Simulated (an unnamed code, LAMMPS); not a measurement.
# A frame of liquid 67SiO2-18Na2O-15SrO (mol %) from 2550 K, run at 900 K (111 atoms): a short ab initio trajectory, part 2 of 2

How do the atoms of a frame of liquid 67SiO2-18Na2O-15SrO (mol %) from 2550 K, run at 900 K (111 atoms) move, and what local order do they keep?

unnamed code; Kohn-Sham DFT, PBE, PAW (set soft_2), plane waves.

The cell: 26 Si, 14 Na, 6 Sr and 65 O. The starting topology of bonds comes from the classical model. The cell was made at 2550 K but the dynamics is set to 900 K: the trajectory isn't one at 2550 K. The Brillouin zone is sampled at Γ only, in a cell whose shortest periodic width is 12 Å.

So far: The starting structure; Making the structure; Dynamics started at 900 K.

### 3. Dynamics started at 900 K (continued)

Rows from the run:

```
time (fs)  T (K)  potential (meV/atom)  conserved (meV/atom)
      0.0    900                   0.0                  0.00
      9.0   2070                -151.0                 -1.19
     18.0   1767                -112.0                 -0.86
     27.0   1852                -122.7                 -0.79
     36.0   1867                -124.7                 -0.82
     45.0   2021                -144.6                 -0.90
     54.0   1951                -135.4                 -0.82
     63.0   2267                -176.2                 -1.08
     71.0   2059                -149.4                 -0.91
     80.0   1921                -131.6                 -0.77
     89.0   2012                -143.3                 -0.87
     98.0   1989                -140.3                 -0.85
    107.0   1982                -139.5                 -0.94
    116.0   1871                -125.3                 -0.85
    125.0   2150                -161.2                 -1.04
    134.0   2099                -154.4                 -0.84
```

Mean square displacement from the first frame to the last: Si 0.21 Å², Na 1.5 Å², Sr 0.55 Å², O 0.43 Å².

Mean square displacement against time lag:

```
time lag (fs)  Na (Å²)   O (Å²)  Si (Å²)  Sr (Å²)
          1.0   2.1e-4   2.9e-4   1.9e-4   6.1e-5
          3.0  0.00187  0.00261  0.00169   5.4e-4
          6.0  0.00751   0.0101  0.00653  0.00217
          9.0   0.0169   0.0215   0.0138  0.00485
         12.0   0.0301   0.0353   0.0225  0.00857
         14.0   0.0409   0.0453   0.0286   0.0116
         17.0   0.0601   0.0605   0.0375   0.0170
         20.0   0.0829   0.0753   0.0454   0.0234
         23.0    0.109   0.0895   0.0522   0.0307
         25.0    0.128   0.0985   0.0561   0.0361
         28.0    0.160    0.112   0.0610   0.0449
         31.0    0.194    0.124   0.0653   0.0546
         34.0    0.231    0.138   0.0693   0.0652
         36.0    0.258    0.146   0.0720   0.0727
         39.0    0.299    0.160   0.0765   0.0847
         42.0    0.343    0.174   0.0813   0.0973
         45.0    0.389    0.187   0.0864    0.111
         47.0    0.420    0.196   0.0898    0.120
         50.0    0.469    0.209   0.0945    0.134
         53.0    0.518    0.221   0.0988    0.149
         56.0    0.569    0.233    0.103    0.165
         58.0    0.603    0.240    0.105    0.175
         61.0    0.654    0.251    0.108    0.192
         64.0    0.706    0.262    0.112    0.208
         67.0    0.757    0.273    0.116    0.225
```

Over the second half of 134 fs the temperature averages 2006 K with swings of 73 K r.m.s. The conserved energy stays within 1.5 meV/atom, peak to peak. From first frame to last Na has the largest mean square displacement, 1.5 Å² at the end; the farthest move is 2.13 Å. The mean temperature of 2006 K lies well off the 900 K of the input: without a thermostat, the energy that the start releases heats the cell. The run spans 0.13 ps, too short for its means to be equilibrium values.

### 4. Local order late in the run

The g(r) is a mean over the second half.

Density 2.73 g/cm³, 14.36 Å³ an atom.

Mean of 15 frames. g(r), total and by pair (bins of 0.2 Å):

```
r (Å)  total   O-O  O-Si  O-Na  O-Sr  Si-Si  Si-Na
 1.40   0.21  0.00  0.78  0.00  0.00   0.00   0.00
 1.60   2.38  0.00  8.70  0.00  0.00   0.00   0.00
 1.80   1.15  0.00  4.08  0.16  0.00   0.00   0.00
 2.00   0.25  0.00  0.48  0.78  0.03   0.00   0.00
 2.20   0.30  0.04  0.02  1.50  0.93   0.00   0.00
 2.40   0.69  0.84  0.00  1.83  1.92   0.00   0.00
 2.60   1.29  2.61  0.02  1.49  2.16   0.04   0.42
 2.80   1.30  2.52  0.06  1.31  1.42   0.52   1.35
 3.00   1.06  1.12  0.19  1.17  1.75   2.67   2.03
 3.20   0.96  0.73  0.57  0.77  1.16   3.35   1.83
 3.40   0.93  0.77  0.80  1.06  0.48   0.88   2.21
 3.60   0.93  0.86  1.10  0.76  0.53   0.04   1.58
 3.80   0.99  0.76  1.33  0.97  0.75   0.24   1.35
 4.00   1.01  0.73  1.57  0.82  0.61   0.55   0.92
 4.20   1.03  0.62  1.73  0.94  0.83   0.94   0.81
 4.40   1.04  0.84  1.31  1.12  1.10   0.92   0.76
 4.60   1.01  1.05  0.86  1.19  1.23   1.14   0.66
 4.80   1.02  1.22  0.71  1.08  1.12   1.44   0.86
 5.00   1.05  1.34  0.69  1.17  1.08   0.99   0.88
 5.20   1.03  1.22  0.80  0.92  1.19   1.38   0.80
 5.40   0.95  1.08  0.87  0.97  1.02   0.96   0.84
 5.60   0.91  0.92  0.98  0.81  0.92   0.89   0.89
```

### 5. Single point at the last frame

The last frame is solved once more, with the analyses that the dynamics left out.

input.yaml reads:

```yaml
crystal:
  lattice:
    - [11.68, 0.0, 0.0]
    - [0.0, 11.68, 0.0]
    - [0.0, 0.0, 11.68]
  atoms:
    - { symbol: Si, position: [0.76791, 0.63807, 0.94776] }
    - { symbol: Si, position: [0.17028, 0.24118, 0.88798] }
    - { symbol: Si, position: [0.38224, 0.42105, 0.72182] }
    - { symbol: Si, position: [0.29277, 0.02943, 0.80126] }
    - { symbol: Si, position: [0.40993, 0.62328, 0.10336] }
    - { symbol: Si, position: [0.70288, 0.02989, 0.26495] }
    - { symbol: Si, position: [0.40164, 0.0557, 0.55245] }
    - { symbol: Si, position: [0.08421, 0.01463, 0.29644] }
    - { symbol: Si, position: [0.24712, 0.4913, 0.91752] }
    - { symbol: Si, position: [0.72437, 0.69098, 0.70768] }
    - { symbol: Si, position: [0.78199, 0.40418, 0.66509] }
    - { symbol: Si, position: [0.3946, 0.22116, 0.3304] }
    - { symbol: Si, position: [0.92036, 0.40119, 0.20693] }
    - { symbol: Si, position: [0.00394, 0.12124, 0.04749] }
    - { symbol: Si, position: [0.955, 0.72777, 0.55506] }
    - { symbol: Si, position: [0.92491, 0.49531, 0.45948] }
    - { symbol: Si, position: [0.05706, 0.90857, 0.89775] }
    - { symbol: Si, position: [0.50266, 0.61329, 0.56042] }
    - { symbol: Si, position: [0.03617, 0.75783, 0.21795] }
    - { symbol: Si, position: [0.47951, 0.06779, 0.17312] }
    - { symbol: Si, position: [0.85674, 0.01149, 0.74006] }
    - { symbol: Si, position: [0.77731, 0.805, 0.17869] }
    - { symbol: Si, position: [0.86527, 0.9661, 0.46182] }
    - { symbol: Si, position: [0.76931, 0.23144, 0.08816] }
    - { symbol: Si, position: [0.05029, 0.6692, 0.96153] }
    - { symbol: Si, position: [0.97778, 0.24724, 0.71063] }
    - { symbol: Na, position: [0.70143, 0.68639, 0.44834] }
    - { symbol: Na, position: [0.6316, 0.20512, 0.49377] }
    - { symbol: Na, position: [0.65906, 0.56166, 0.20929] }
    - { symbol: Na, position: [0.53157, 0.59937, 0.88221] }
    - { symbol: Na, position: [0.63303, 0.3863, 0.8791] }
    - { symbol: Na, position: [0.22076, 0.55508, 0.60859] }
    - { symbol: Na, position: [0.26828, 0.62713, 0.37954] }
    - { symbol: Na, position: [0.50143, 0.42819, 0.37779] }
    - { symbol: Na, position: [0.96234, 0.5609, 0.69428] }
    - { symbol: Na, position: [0.27374, 0.8381, 0.08033] }
    - { symbol: Na, position: [0.4023, 0.77755, 0.69494] }
    - { symbol: Na, position: [0.14432, 0.5207, 0.19695] }
    - { symbol: Na, position: [0.10119, 0.92327, 0.61418] }
    - { symbol: Na, position: [0.90861, 0.36967, 0.96463] }
    - { symbol: Sr, position: [0.14186, 0.28328, 0.4463] }
    - { symbol: Sr, position: [0.89318, 0.23578, 0.40595] }
    - { symbol: Sr, position: [0.41049, 0.3268, 0.09856] }
    - { symbol: Sr, position: [0.53815, 0.15153, 0.80094] }
    - { symbol: Sr, position: [0.57849, 0.90039, 0.96651] }
    - { symbol: Sr, position: [0.47332, 0.80675, 0.32715] }
    - { symbol: O, position: [0.71449, 0.9267, 0.14881] }
    - { symbol: O, position: [0.25078, 0.36164, 0.9362] }
    - { symbol: O, position: [0.11225, 0.55563, 0.92449] }
    - { symbol: O, position: [0.3693, 0.64469, 0.52181] }
    - { symbol: O, position: [0.0714, 0.22301, 0.98143] }
    - { symbol: O, position: [0.84059, 0.02674, 0.5909] }
    - { symbol: O, position: [0.96348, 0.93246, 0.78942] }
    - { symbol: O, position: [0.95016, 0.48378, 0.09098] }
    - { symbol: O, position: [0.39043, 0.15896, 0.43991] }
    - { symbol: O, position: [0.38427, 0.93833, 0.49183] }
    - { symbol: O, position: [0.8793, 0.15912, 0.08026] }
    - { symbol: O, position: [0.07233, 0.11914, 0.18727] }
    - { symbol: O, position: [0.17819, 0.95463, 0.8248] }
    - { symbol: O, position: [0.71137, 0.51936, 0.98326] }
    - { symbol: O, position: [0.47797, 0.54886, 0.69542] }
    - { symbol: O, position: [0.86304, 0.48255, 0.31709] }
    - { symbol: O, position: [0.01439, 0.33484, 0.26251] }
    - { symbol: O, position: [0.99582, 0.21426, 0.57751] }
    - { symbol: O, position: [0.7272, 0.98576, 0.823] }
    - { symbol: O, position: [0.17037, 0.06219, 0.39911] }
    - { symbol: O, position: [0.03586, 0.442, 0.4948] }
    - { symbol: O, position: [0.69555, 0.31603, 0.66864] }
    - { symbol: O, position: [0.90881, 0.80524, 0.21715] }
    - { symbol: O, position: [0.56645, 0.56572, 0.45419] }
    - { symbol: O, position: [0.0953, 0.77683, 0.88154] }
    - { symbol: O, position: [0.72586, 0.15132, 0.2216] }
    - { symbol: O, position: [0.42602, 0.92448, 0.15211] }
    - { symbol: O, position: [0.0796, 0.72163, 0.09157] }
    - { symbol: O, position: [0.4777, 0.5328, 0.17416] }
    - { symbol: O, position: [0.92183, 0.13822, 0.78797] }
    - { symbol: O, position: [0.30903, 0.33516, 0.3344] }
    - { symbol: O, position: [0.10526, 0.28214, 0.75916] }
    [... 27 atom lines left out ...]
    - { symbol: O, position: [0.28573, 0.50527, 0.78652] }
    - { symbol: O, position: [0.3451, 0.13414, 0.238] }
    - { symbol: O, position: [0.02072, 0.00131, 0.99464] }
    - { symbol: O, position: [0.61064, 0.71704, 0.63324] }
    - { symbol: O, position: [0.33001, 0.37974, 0.6031] }
    - { symbol: O, position: [0.90231, 0.65018, 0.46698] }
kpoints:
  mp_grid: { grid: [1, 1, 1] }
hamiltonian:
  xc: pbe
scf:
  occupations: { method: fixed }
output:
  forces: true
  stress: true
  populations: true
  dos:
    method: { smearing: { sigma: 0.08 } }
    de: 0.1
    projected: { site_lists: { Na: [Na], O: [O], Si: [Si], Sr: [Sr] } }
  eigenvalues: true
  write_density: true
  write_potential: true
  volumetric_format: npy
```

Run with:

```bash
dft run input.yaml --threads 4 --pin off --max-ram 8192MiB --backend cpu --events-out ev --progress --plain --runs-dir out
```

Numbers of over 12 decimals in the logs are rounded to 6 here.

The log of the run:

```text
[...]
Crystal: 111 atoms, lattice volume = 1593.414 Å³
Basis set: ecut = 420 eV, 31103 PW (Γ), exchange–correlation on 160×160×160 points (8 copies of the dense FFT grid, shifted against one another)
Bands: 451, of which v1, the nominal top of the filled ones, is band 340 counted from 1 (339 counted from 0)
Symmetry: 1 space group operations
[...]
k-points: 1
[...]
SCF iter   1: F=—  HF=-95583.918703 eV  |F-HF|=—  |Δ(HF+E_count)|=         —  Δρ=3.74e-3  dr2=4.42e-1  ethr=1.77e-3  ⟨swp⟩=5.0  Hψ=1657  notcnv=0  defer=108
[...]
SCF iter  10: F=-95583.803102 eV  HF=-95583.803102 eV  |F-HF|=5.51e-8  |Δ(HF+E_count)|=   2.73e-7  Δρ=2.48e-6  dr2=9.83e-8  ethr=1.47e-11  ⟨swp⟩=23.0  Hψ=4536  notcnv=0
SCF 1 converged in 10 iterations: F = -95583.803102 eV  dr2 = 9.83e-8
[...]
SCF converged after 10 iterations
Free energy (F): -95583.803102 eV
[...]
Internal energy: -95583.803102 eV  (E = F + TS)
E sigma→0 (E₀):  -95583.803102 eV
Fermi energy:    5.254946 eV
[...]
--- Forces (eV/Å), atoms counted from 1 ---
  atom   1  Si     0.42607963    -0.12218849     3.99687626
  atom   2  Si    -0.73452081     4.21065820    -2.00001768
  atom   3  Si     1.68150242     0.31964535    -2.94903653
  atom   4  Si     1.85136461     0.92649709    -2.64901565
  atom   5  Si     2.82426039    -0.85901932    -4.99690549
  atom   6  Si    -5.33896327    -3.16271482    -2.86507884
  atom   7  Si    -1.31052121     2.80640282    -1.19402370
  atom   8  Si     2.28157651     2.37587453     1.37870439
  atom   9  Si    -3.46992364     4.84057278    -0.34283656
  atom  10  Si     2.42529936    -2.02568692     0.48101500
  atom  11  Si     3.99462630     6.05048404     0.21753829
  atom  12  Si     0.84382874     4.41447115    -4.68068070
  atom  13  Si    -5.31006808     5.84122351    -3.80574938
  atom  14  Si     2.65006148     1.74534560     6.37898652
[...]
atom 110  O     -0.25573008     0.69425583     0.43241288
  atom 111  O     -1.83320881    -6.57679876    -3.28657165
  max |Σ_I F_I| component: 7.52e-5 eV/Å
--- Stress (GPa, compression-positive) ---
        0.926648      -0.600780       0.300997
       -0.600780       2.733242       0.233694
        0.300997       0.233693      -2.444044
  P = ⅓ Tr σ = 0.4053 GPa (4.053 kbar)
--- Band table (eV) ---
[...]
--- Löwdin populations: 111 sites ---
  site symbol       q [e]
     0     Si      2.3644
     1     Si      2.2683
     2     Si      2.4464
[...]
110      O      6.7733
  spilling = 0.011426 (of n_electrons = 680.000000)
```

Wall time 39 s (4 threads of Arm Neoverse V1, shared host); peak memory 2.2 GiB; 2.5 min of CPU time.

The run gave:

```yaml
free_energy: -95583.8031 eV
free_energy_per_atom: -861.1153 eV/atom
scf_cycles: 10
pressure: 0.4053 GPa
r_m_s_force_component: 2.219 eV/Å
longest_force: 8.764 eV/Å
fermi_energy: 5.255 eV
spacing_of_highest_filled_and_lowest_empty_level: 1.206 eV
spilling_of_the_projection: 0.01143
```

Length of the force by element:

| element | coordination | atoms | mean length of the force (eV/Å) | spread | least | most |
| --- | --- | --- | --- | --- | --- | --- |
| Na | all | 14 | 1.12 | 0.402 | 0.416 | 1.85 |
| O | all | 65 | 3.05 | 1.92 | 0.556 | 8.76 |
| Si | all | 26 | 5.05 | 1.84 | 1.24 | 8.76 |
| Sr | all | 6 | 1.79 | 0.955 | 0.953 | 3.83 |

Löwdin charges by element (they lack the spilled electrons, 0.070 e an atom on average):

```csv
element,coordination,atoms,mean charge (e),spread,least,most
Na,all,14,0.794,0.0181,0.754,0.824
O,all,65,-0.864,0.0886,-1.03,-0.720
Si,all,26,1.62,0.0845,1.47,1.77
Sr,all,6,1.80,0.0163,1.77,1.82
```

States in the cell by windows of 1 eV, zero at the Fermi level; the larger projections on atomic orbitals stand beside the total:

```csv
from (eV),to (eV),total,O p,Si p
-14,-13,0.0,0.0,0.0
-13,-12,2.0,1.4,0.1
-12,-11,6.9,4.7,0.5
-11,-10,10.9,7.4,1.0
-10,-9,13.7,9.6,1.8
-9,-8,19.7,14.6,3.5
-8,-7,22.4,16.6,3.3
-7,-6,35.4,28.6,3.4
-6,-5,54.0,45.4,3.9
-5,-4,60.1,53.0,3.3
-4,-3,62.5,56.7,2.4
-3,-2,51.8,48.1,1.3
-2,-1,37.8,35.4,0.8
-1,0,12.2,11.5,0.2
0,1,0.6,0.5,0.0
1,2,4.0,0.6,0.6
2,3,10.0,1.6,1.5
3,4,18.3,2.5,4.1
4,5,35.3,4.0,8.0
```

The curve was stored every 0.10 eV, coarse against its broadening of 0.08 eV, so these counts are rough.

With fixed occupations the program's Fermi level is the highest filled level; weight inside the gap is the broadening of levels at its edges.

Between -26 and -14 eV lie 250 more states.

The stored curve holds about 640 of the 680 electrons; the rest, give or take the few that broadening carries across the Fermi level, lie in deeper levels below its range.

The levels nearest the highest filled one (over half full), pooled over k-points and spins:

```csv
level less the highest filled one (eV),occupation
-0.933,2
-0.774,2
-0.684,2
-0.632,2
-0.539,2
0,2
1.21,0
1.91,0
2.20,0
2.51,0
2.76,0
2.86,0
```

Valence density in the bc plane at fractional x = 0.395, with atoms of Si and Na and Sr and O within 0.2 Å of it. It is the smooth field of the valence electrons, not physical close to the nuclei.

Ten steps, logarithmic in the rise over the least value, from '0' (0 e/Å³) to '9' (12 e/Å³), each cell a mean:
```
000000000000000000111111100000000
000000000000000000000000000000000
210000000011100000000000000001233
421000001233321100000000000013576
531100001355432211100000000013677
321100001244432222110000233112455
111100000123311222221001699611122
111110000012332222221002799610000
122210000013443211111111355200001
222221000013443111123332100001122
311221100012221100146763100013454
432344320000000000247774200025787
423467642000000000134553100025786
212478752110000000011211000113443
001356642222110000000000112211111
000123212332210000000000134421000
001233312332210000000001233321000
012455432221100000001123322211110
123555321111000012212356531113332
222343211344310123323567631135664
221221113566531122322355421135774
111100014666641112221133210023443
000000013566531001222222110001111
000000001233210001122222110000000
```
Columns run along b (11.7 Å), rows up along c (11.7 Å). Atoms in or near the plane, at fractional coordinates: Si at (0.42, 0.72), Si at (0.62, 0.10), Si at (0.06, 0.55), Si at (0.22, 0.33), Na at (0.78, 0.69), Sr at (0.33, 0.10), O at (0.16, 0.44), O at (0.94, 0.49).

Electrostatic potential energy in the bc plane at fractional x = 0.395, with atoms of Si and Na and Sr and O within 0.2 Å of it. With pseudopotentials it is smooth inside the atoms' cores, unlike the true potential.

Ten even steps from '0' (-48 eV) to '9' (11 eV), each cell a mean:
```
999999999888889999999999999999999
999999999999999999999999999999999
999999999999999999999999999999999
888889999999999999999999999999634
688889999976777789999999888998412
888899999987521378999998877899867
999999999997300168999988411589999
999999999998521478999988300489999
877899999999877899999998766789999
521479999999889999998899999999998
200168999999999999985358999999877
421378999999999999983138999997213
877742489999999999997679999997314
999720268999999999999999998999889
999974334789999999999999887889999
999985000489999999999998876678999
999985101589999999999999876678999
999866656899999999999999988889999
988756888888999999999965799999999
987889998766789999887643599997458
988899987200268998731146899996348
999999985000058998610037999999889
999999987300268898752368999999999
999999998766788999888889999999999
```
Columns run along b (11.7 Å; values clipped at the 3rd and 97th percentile), rows up along c (11.7 Å). Atoms in or near the plane, at fractional coordinates: Si at (0.42, 0.72), Si at (0.62, 0.10), Si at (0.06, 0.55), Si at (0.22, 0.33), Na at (0.78, 0.69), Sr at (0.33, 0.10), O at (0.16, 0.44), O at (0.94, 0.49).

Mean Löwdin charges: Na +0.79, O -0.86, Si +1.62, Sr +1.80 e (they miss 1.1 % of the electrons, so they add up to more than the cell's charge).

Local excerpt of 11 atoms (numbers count through the whole input) about Si13, which bears the longest force; x, y, z are measured from there.

```
atom      x      y      z  distance (Å)  Löwdin charge (e)     Fx     Fy  Fz (eV/Å)
Si13   0.00   0.00   0.00          0.00               1.48  -5.31   5.84      -3.81
 O63   1.10  -0.77   0.65          1.49              -0.97   3.61  -3.19       2.72
 O54   0.35   0.96  -1.35          1.70              -0.93   0.42  -1.52       3.29
 O62  -0.67   0.95   1.29          1.73              -0.80   1.31   0.08       2.97
 O96  -1.60  -0.78  -0.27          1.80              -0.79   2.81   1.48      -0.32
Na40  -0.14  -0.37  -2.83          2.86               0.81  -0.40   0.35      -1.43
Na38   2.62   1.40  -0.12          2.97               0.80  -0.30  -0.50      -0.56
Si24  -1.76  -1.98  -1.39          2.99               1.66  -3.79   1.01       4.38
Sr42  -0.32  -1.93   2.32          3.04               1.82  -0.70  -0.30      -0.98
Si16   0.05   1.10   2.95          3.15               1.55  -6.25   2.38      -4.93
 O57  -0.48  -2.83  -1.48          3.23              -0.79   2.42  -1.85      -1.44
```

### 6. Summary of results

```json
{"mean temperature, second half": "2006 K", "temperature swing, second half": "73 K", "mean pressure, second half": "2.521 GPa", "slope of the conserved energy against time, by least squares": "0.0462 meV/atom/ps", "free energy per atom": "-861.1153 eV/atom", "pressure": "0.4053 GPa", "r.m.s. force component": "2.219 eV/Å", "gap (highest filled to lowest empty level)": "1.206 eV", "wall time of the 2 DFT runs": "34 min"}
```

**Reading.** Over the second half of 134 fs the temperature averages 2006 K with swings of 73 K r.m.s. The conserved energy stays within 1.5 meV/atom, peak to peak. The mean temperature of 2006 K lies well off the 900 K of the input: without a thermostat, the energy that the start releases heats the cell. The run spans 0.13 ps, too short for its means to be equilibrium values. Between filled and empty levels lie 1.21 eV (at Γ alone); a semilocal functional tends to put such gaps too low. In a disordered cell it changes from sample to sample and from frame to frame.

Caveats: The stress is far from hydrostatic: its diagonal is 0.9, 2.7, -2.4 GPa, compression counted positive. The pressure of a single frame lacks the kinetic term, about 1.9 GPa here.

[Logs are printed without paths, hosts, clocks, repeated set-up lines and the standing remarks that a program may print on its own settings, such as how far it seeks lower states.]

[Hosts, paths, dates, database ids (printed as entryN), source tags and the programs' standing remarks are cut or masked in the printed files.]
